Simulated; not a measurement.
# 1T-MnBr2 bilayer (AA) in a perpendicular field, part 2 of 2

What dipole does a perpendicular field induce in the 1T-MnBr2 bilayer (AA), and does the gap follow? A positive field points along +c.

Plane-wave DFT, PBE-D3(BJ), built-in PAW.

So far, gap along the path (eV): step 3 (atoms held, field 0) 1.46; step 5 (field -0.05 V/Å) 1.38; step 6 (field 0.1 V/Å) 1.30; step 7 (field 0.2 V/Å) 1.13; step 8 (field 0.3 V/Å) 0.973.

## 9. Response, atoms held

This step: plane-wave DFT, PBE-D3(BJ), built-in PAW; response to a field along the normal, atoms held.

The dipoles give the slope, and the difference of two potentials shows where the field is screened.

Numbers from this step:

| Quantity | Value |
| --- | --- |
| equivalent conductor thickness p/(ε₀AE) | 9.228 Å |
| distance between the outer atoms | 9.271 Å |

Table of dipole of the cell by applied field:

```
applied field (V/Å)  dipole of the cell (e·Å)
             -0.050                   -0.0322
              0.000                         0
              0.050                    0.0322
              0.100                    0.0644
              0.200                     0.129
              0.300                     0.193
```

Table of total moment by applied field:

```
applied field (V/Å)  total moment (μB)
             -0.050           -1.8e-10
              0.000           -8.2e-14
              0.050            1.8e-10
              0.100            1.8e-10
              0.200            7.7e-11
              0.300            2.3e-11
```

Local field over the applied field, running mean. From the potentials at -0.05 and 0.05 V/Å; running mean over 2.5 Å. Local field over applied field against z:

```
z (Å)  local field over applied field
  4.5                           0.999
  5.0                           0.998
  5.5                           0.992
  6.0                           0.976
  6.5                           0.931
  7.0                           0.835
  7.5                           0.687
  8.0                           0.517
  8.5                           0.352
  9.0                           0.230
  9.5                           0.170
 10.0                           0.154
 10.5                           0.147
 11.0                           0.152
 11.5                           0.165
 12.0                           0.210
 12.5                           0.299
 13.0                           0.392
 13.5                           0.437
 14.0                           0.424
 14.5                           0.353
 15.0                           0.254
 15.5                           0.183
 16.0                           0.157
 16.5                           0.149
 17.0                           0.149
 17.5                           0.159
 18.0                           0.190
 18.5                           0.278
 19.0                           0.425
 19.5                           0.596
 20.0                           0.759
 20.5                           0.887
 21.0                           0.957
 21.5                           0.985
 22.0                           0.995
 22.5                           0.999
 23.0                           1.000
```

Electrons, planar mean, per unit field. The induced electron density by z:

```
z (Å)  induced electron density (e/Å³ per V/Å)
  4.5                                   2.7e-6
  5.0                                   9.4e-6
  5.5                                   3.3e-5
  6.0                                   1.1e-4
  6.5                                   3.3e-4
  7.0                                   9.2e-4
  7.5                                  0.00221
  8.0                                  0.00353
  8.5                                  0.00210
  9.0                                   8.2e-4
  9.5                                  -1.9e-4
 10.0                                 -0.00123
 10.5                                   1.1e-5
 11.0                                  0.00116
 11.5                                   3.1e-4
 12.0                                  -7.2e-4
 12.5                                 -0.00184
 13.0                                 -0.00281
 13.5                                  -7.6e-4
 14.0                                  0.00193
 14.5                                  0.00275
 15.0                                  0.00118
 15.5                                   3.7e-4
 16.0                                  -9.7e-4
 16.5                                  -7.1e-4
 17.0                                   6.6e-4
 17.5                                  0.00103
 18.0                                  -4.1e-4
 18.5                                 -0.00119
 19.0                                 -0.00312
 19.5                                 -0.00309
 20.0                                 -0.00152
 20.5                                  -5.8e-4
 21.0                                  -2.0e-4
 21.5                                  -6.2e-5
 22.0                                  -1.8e-5
 22.5                                  -5.3e-6
 23.0                                  -1.5e-6
```

By hand: between -0.05 and 0.05 V/Å the dipole changes by 0.06443 e·Å, a slope of 0.6443 e·Å²/V. A perfect conductor of thickness t has p = ε₀AEt, so t = 180.95 × 0.6443 / 12.636 = 9.23 Å (e/ε₀ = 180.95 V·Å, A in Å²).

The induced dipole is that of a conductor 9.23 Å thick.

## 10. Field on, atoms free, field 0.1 V/Å

This step: plane-wave DFT, PBE-D3(BJ), built-in PAW.

Now the atoms may follow the field. A weak field makes forces of meV/Å to tens of meV/Å, so the force tolerance is set well below the usual one.

input.yaml reads:

```yaml
crystal:
  lattice:
    - [3.8197651982, 0.0, 0.0]
    - [-1.9098825991, 3.3080136982, 0.0]
    - [0.0, 0.0, 27.270666473]
  atoms:
    - { symbol: Br, position: [0.6666666667, 0.3333333333, 0.3300249376], spin: 0.11 }
    - { symbol: Mn, position: [0.0, 0.0, 0.3859313136], spin: 4.41 }
    - { symbol: Br, position: [0.3333333333, 0.6666666667, 0.44160976], spin: 0.11 }
    - { symbol: Br, position: [0.6666666667, 0.3333333333, 0.5583902305], spin: -0.11 }
    - { symbol: Mn, position: [0.0, 0.0, 0.6140686839], spin: -4.41 }
    - { symbol: Br, position: [0.3333333333, 0.6666666667, 0.6699750624], spin: -0.11 }
magnetization:
  spin_polarized: true
kpoints:
  mp_grid: { grid: [12, 12, 1] }
hamiltonian:
  xc: pbe
  dispersion: d3bj
scf:
  occupations: { method: fermi_dirac, width: 0.05 }
  convergence: { dr2_threshold: 1.0e-10 }
efield:
  axis: 3
  dipole_correction: true
  ramp_position: 0.9597
  ramp_width: 0.0807
  amplitude: 0.1
relax:
  f_tol: 0.001
  max_steps: 60
output:
  write_potential: true
  write_density: true
  volumetric_format: npy
```

Command:

```console
> dft run input.yaml --threads 4 --pin off --max-ram 12288MiB --backend cpu --events-out ev --progress --plain --runs-dir out
```

It took 54 s on 4 threads of Arm Neoverse V1, shared host; peak memory 0.93 GiB.

Hardly anything moved in the relaxation; the energy changed by under 0.2 meV an atom.

This step gave:

```yaml
site_moments: 0.1109, 4.407, 0.1106, -0.1092, -4.409, -0.1121 μB
dipole_along_the_normal: 0.06798 e·Å
```

The relaxation took 3 steps and lowered the energy by 1.8e-4 eV; the largest force on the free atoms ends at 8.1e-4 eV/Å.

The dipole is 0.0680 e·Å, and the gap on the mesh 1.321 eV.

## 11. Relaxing in the field, field -0.1 V/Å

The opposite sign, again from the field-free geometry; the difference of the two cancels what relaxes without a field.

Edit input.yaml of step 10 so:

```diff
@@ -27,3 +27,3 @@
   ramp_width: 0.0807
-  amplitude: 0.1
+  amplitude: -0.1
 relax:
```

The job ended after 59 s (4 threads; peak memory 0.92 GiB; 3.5 min of CPU time).

Hardly anything moved in the relaxation; the energy changed by under 0.2 meV an atom.

This step gave:

- site moments: 0.1121, 4.409, 0.1092, -0.1106, -4.407, -0.1109 μB
- dipole along the normal: -0.06798 e·Å

The relaxation took 3 steps and lowered the energy by 1.8e-4 eV; the largest force on the free atoms ends at 8.1e-4 eV/Å.

The dipole is -0.0680 e·Å, and the gap on the mesh 1.321 eV.

## 12. Response, atoms relaxed

This step: plane-wave DFT, PBE-D3(BJ), built-in PAW; response to a field along the normal, atoms relaxed.

The same analysis on the two relaxed runs holds the ionic part too; their mesh is coarser, so small differences from the held value can come from that.

This step gave:

```yaml
equivalent_conductor_thickness_p_eps_0ae: 9.735 Å
distance_between_the_outer_atoms: 9.273 Å
```

Table of dipole of the cell by applied field:

```
applied field (V/Å)  dipole of the cell (e·Å)
            -0.1000                   -0.0680
             0.1000                    0.0680
```

The total moment by applied field:

```
applied field (V/Å)  total moment (μB)
            -0.1000           -1.4e-10
             0.1000            1.4e-10
```

Local field over the applied field, running mean. From the potentials at -0.1 and 0.1 V/Å; running mean over 2.5 Å. Local field over applied field against z:

z (Å), local field over applied field and a bar from the least value:
```
      4.5      0.999 ##############################
      5.0      0.997 ##############################
      5.5      0.991 ##############################
      6.0      0.973 #############################
      6.5      0.916 ############################
      7.0      0.749 ########################
      7.5      0.638 #####################
      8.0      0.620 ####################
      8.5      0.566 ###################
      9.0      0.319 #############
      9.5      0.100 #######
     10.0     -0.109 ##
     10.5     -0.173 
     11.0     -0.125 #
     11.5      0.079 ######
     12.0      0.281 ############
     12.5      0.510 #################
     13.0      0.472 #################
     13.5      0.309 ############
     14.0      0.369 ##############
     14.5      0.519 ##################
     15.0      0.421 ###############
     15.5      0.167 #########
     16.0     -0.014 ####
     16.5     -0.165 
     17.0     -0.162 
     17.5     -0.007 ####
     18.0      0.178 #########
     18.5      0.448 ################
     19.0      0.605 ####################
     19.5      0.627 ####################
     20.0      0.660 #####################
     20.5      0.848 ##########################
     21.0      0.949 #############################
     21.5      0.984 ##############################
     22.0      0.995 ##############################
     22.5      0.999 ##############################
     23.0      1.000 ##############################
```

The induced electron density oscillates, so the rows of the table below give means over windows of 2.56 Å about each position, cut where the curve ends. Its maxima inside the range that stand out by 2 % of the span (Å: e/Å³ per V/Å): 8.2: 0.00934, 10.8: 0.0832, 14.5: 0.00870, 17.0: 0.0843. Its minima: 10.2: -0.0843, 12.8: -0.00870, 16.5: -0.0832, 19.0: -0.00934.

Electrons, planar mean, per unit field. The induced electron density by z; means over each step:

z (Å), induced electron density (e/Å³ per V/Å) and a bar from the least value:
```
     5.40     0.0001 ################
     7.96     0.0035 ###################
    10.52    -0.0001 ###############
    13.08    -0.0014 ##############
    15.64    -0.0141 
    18.20     0.0131 ##############################
    20.76    -0.0011 ##############
```

The induced dipole is that of a conductor 9.73 Å thick.

## 13. The same run with other settings

This step: plane-wave DFT, PBE-D3(BJ), built-in PAW.

An input spoilt on purpose, to show how the run answers: it repeats the earlier run at 0.05 V/Å with kpoints.mp_grid.grid from [18, 18, 1] to [1, 1, 1], and scf.max_iter set to 100.

Edit input.yaml of step 11 so:

```diff
@@ -15,3 +15,6 @@
 kpoints:
-  mp_grid: { grid: [12, 12, 1] }
+  mp_grid: { grid: [1, 1, 1] }
+  band_path:
+    path: [[0, 0, 0], [0.5, 0, 0], [0.33333333, 0.33333333, 0], [0, 0, 0]]
+    npoints: 16
 hamiltonian:
@@ -22,2 +25,3 @@
   convergence: { dr2_threshold: 1.0e-10 }
+  max_iter: 100
 efield:
@@ -25,8 +29,5 @@
   dipole_correction: true
-  ramp_position: 0.9597
-  ramp_width: 0.0807
-  amplitude: -0.1
-relax:
-  f_tol: 0.001
-  max_steps: 60
+  ramp_position: 0.97
+  ramp_width: 0.06
+  amplitude: 0.05
 output:
```

Wall time 19 s (4 threads); peak memory 1 GiB.

```
                     quantity  this run  earlier run  difference
dipole along the normal (e·Å)   0.03478      0.03222      0.0026
      gap along the path (eV)    0.9941        1.377       -0.38
```

What moves beyond 0.01 in its unit (for the dipole 0.5 % and 5e-5 e·Å): gap along the path (-0.383 eV) and dipole along the normal (+0.00257 e·Å).

The fault (one k-point for a small cell) shows in the results, which are not taken further.

## 14. The same run with other settings

Another changed input: it repeats the earlier run at 0.05 V/Å with scf.mixing.algorithm to anderson, scf.mixing.beta to 0.9, scf.mixing.ndim to 4 and accuracy to medium.

Edit input.yaml of step 13 so:

```diff
@@ -15,3 +15,3 @@
 kpoints:
-  mp_grid: { grid: [1, 1, 1] }
+  mp_grid: { grid: [18, 18, 1] }
   band_path:
@@ -25,3 +25,3 @@
   convergence: { dr2_threshold: 1.0e-10 }
-  max_iter: 100
+  mixing: { algorithm: anderson, beta: 0.9, ndim: 4 }
 efield:
@@ -36 +36,2 @@
   volumetric_format: npy
+accuracy: medium
```

The job ended after 67 s (4 threads; peak memory 1.4 GiB).

This step gave:

```yaml
site_moments: 0.1110, 4.408, 0.1104, -0.1094, -4.408, -0.1119 μB
dipole_along_the_normal: 0.03222 e·Å
gap_along_the_path: 1.377 eV
gap_the_smaller_of_path_and_mesh: 1.377 eV
```

Deep bands are left out, so band numbers here count from the lowest band kept and differ from the log's. Electronic bands along the path, in eV, zero at the Fermi level of the run, which the smearing sets inside the gap; # counts the bands kept:

```
  point  up #16  up #17  up #18  up #19  down #16  down #17  down #18  down #19
      Γ   -0.76   -0.76    1.12    1.12     -0.68     -0.68      1.04      1.04
halfway   -1.34   -0.91    0.96    1.46     -1.27     -0.83      0.88      1.38
      M   -1.01   -0.90    0.77    1.59     -0.93     -0.82      0.69      1.51
halfway   -1.18   -1.06    1.09    1.58     -1.10     -0.98      1.01      1.50
      K   -1.23   -1.21    1.38    1.54     -1.15     -1.13      1.29      1.46
halfway   -1.21   -1.17    1.22    1.28     -1.13     -1.09      1.14      1.20
      Γ   -0.76   -0.76    1.12    1.12     -0.68     -0.68      1.04      1.04
```

```
                     quantity  this run  earlier run  difference
dipole along the normal (e·Å)   0.03222      0.03222      9.4e-7
      gap along the path (eV)     1.377        1.377           0
```

Nothing in the table moves by 0.01 in its unit (for the dipole 0.5 % and 5e-5 e·Å). The run took 13 SCF cycles against 14.

No band crosses the Fermi level on this path.

## 15. Summary of results

| Property | Result |
| --- | --- |
| gap without field | 1.46 eV |
| ionisation energy, upper face | 5.89 eV |
| electron affinity, upper face | 4.44 eV |
| equivalent conductor thickness, atoms held | 9.23 Å |
| equivalent conductor thickness, atoms relaxed | 9.73 Å |

What this shows: The induced dipole equals that of a perfect conductor 9.23 Å thick, while the outer atoms lie 9.27 Å apart; an out-of-plane ε follows only once a thickness t is chosen, by 1 − 1/ε = 9.23 Å / t. The gap goes from 1.46 eV to 0.97 eV at 0.3 V/Å. Letting the atoms follow the field adds 0.51 Å to the equivalent conductor thickness: the ionic part of the response. With the field reversed the gap is 1.38 eV at -0.05 V/Å. Semilocal functionals give gaps that are too small, and excitons are not included. The magnetic order is the one reached from the typed start; other orders were not compared. Spin-orbit coupling is left out.

[Logs are printed without paths, hosts, clocks, repeated set-up lines and the standing remarks that a program may print on its own settings, such as how far it seeks lower states.]

[Hosts, paths, dates, database ids (printed as entryN), source tags and the programs' standing remarks are cut or masked in the printed files.]

[Maps of the electrostatic potential energy from the program leave out the sawtooth potential of an applied field or a dipole correction, so their vacuum need not be flat; planar profiles and work functions include it.]
